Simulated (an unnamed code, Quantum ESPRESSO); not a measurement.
# 1T-SnSSe, 1 layer against a metal electrode: the electrode's level over the Fermi level at a withheld member of a series

Method. Quantum ESPRESSO 7.5, PBE, GBRV ultrasoft. The slab is relaxed neutral under PBE-D3(BJ), then held. ESM with bc3: vacuum below and a metal electrode about 6 Å above the top atoms. Fermi-Dirac smearing of 0.004 Ry and a dense mesh. Charges are set per cell from the starting area. The series steps the charge of the slab (positive: electrons removed).

```
charge of the slab  electrode's level over the Fermi level (eV)
     1 ×10¹³ e/cm²                                        7.019
     2 ×10¹³ e/cm²                                        7.938
     3 ×10¹³ e/cm²                                        8.843
   4.5 ×10¹³ e/cm²                                       10.193
     6 ×10¹³ e/cm²                                       11.539
     7 ×10¹³ e/cm²                                       12.437
```

One more run was made and is withheld. What is the electrode's level over the Fermi level at 8 ×10¹³ e/cm²?

By hand: The rows at 6 ×10¹³ e/cm² and 7 ×10¹³ e/cm² give a slope of (12.437 − (11.539))/(7 − (6)) = 0.898, so a straight line gives 13.335 eV. A parabola through these and the row at 4.5 ×10¹³ e/cm² gives 13.336 eV.

**The withheld run.** 13.333 eV. The line misses by +0.002 and the parabola by +0.003 eV. Both misses are under 5 % of the step from the nearer row.

Caveats: Vacuum fills the gap; ions don't answer the charge; added electrons can spill towards the electrode at the most negative charges. Charges count on the starting cell, which the relaxation changed by some per cent. Members without a usable value, or on the other side of zero field or charge, are not listed.

Wall times in the study that this comes from, which may hold more runs than are used here (Quantum ESPRESSO's pw.x, SCF, PBE, SnSeS, 3 atoms, k-mesh 24×24×1, cutoff 40 Ry): 10 runs, 82 s to 2 min each, on 4 MPI ranks of Arm Neoverse V1, shared host.

[Logs are printed without paths, hosts, clocks, repeated set-up lines and the standing remarks that a program may print on its own settings, such as how far it seeks lower states.]
